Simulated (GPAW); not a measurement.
# Polarising 1T-GeI2 monolayer with a field along the normal

The dipole of the cell at several fields, atoms fixed. What does the strongest field give, and what length does the slope stand for?

**Method.** GPAW 26.7.0, plane waves (400 eV), PAW setups, PBE, 9×9 mesh, a dipole layer in the vacuum; geometry relaxed without an applied field with GPAW. The cell's area is 16.01 Å², and e/ε0 = 180.95 V Å.

What came out, but for one run:

| field (V/Å) | dipole (e Å) |
| --- | --- |
| −0.2 | −0.0993 |
| −0.1 | −0.0496 |
| −0.05 | −0.0248 |
| 0.05 | 0.0248 |
| 0.1 | 0.0496 |
| 0.2 | 0.0993 |
| 0.3 | ? |

To predict: What is the dipole at 0.3 V/Å?

**Working.** A line through the 6 points has the slope α = 0.496 e Å per V/Å and the intercept p₀ = 0.0000 e Å (r.m.s. residual 2.8e−05). At 0.3 V/Å it gives p = 0.0000 + 0.496 × 0.3 = 0.1489 e Å; the run gives 0.1490 e Å, so the response stays linear to 0.1 % of the induced part. Dividing by ε0 and the area: α/(ε0 A) = 0.496 × 180.95 / 16.01 = 5.61 Å, against 3.49 Å between the outer nuclei. For a gapped layer this length is t(1 − 1/ε), so it fixes ε only once a thickness t is chosen.

**Limits.** This is the electronic response alone; ions that move would add to it in polar layers. No run was spin-polarised, so magnetic states weren't tested. Spin-orbit coupling is left out, which matters for the heavier atoms here.

Measured cost of this study's runs, whether or not they are used above (GPAW, PBE, GeI2, 3 atoms, k-mesh 9×9), all on 1 thread of Arm Neoverse V2, shared host:

| run | cutoff | runs | wall time |
| --- | --- | --- | --- |
| relaxation | 600 eV | 1 | 8 min |
| whole script | 400 eV | 8 | 15 to 48 s each |
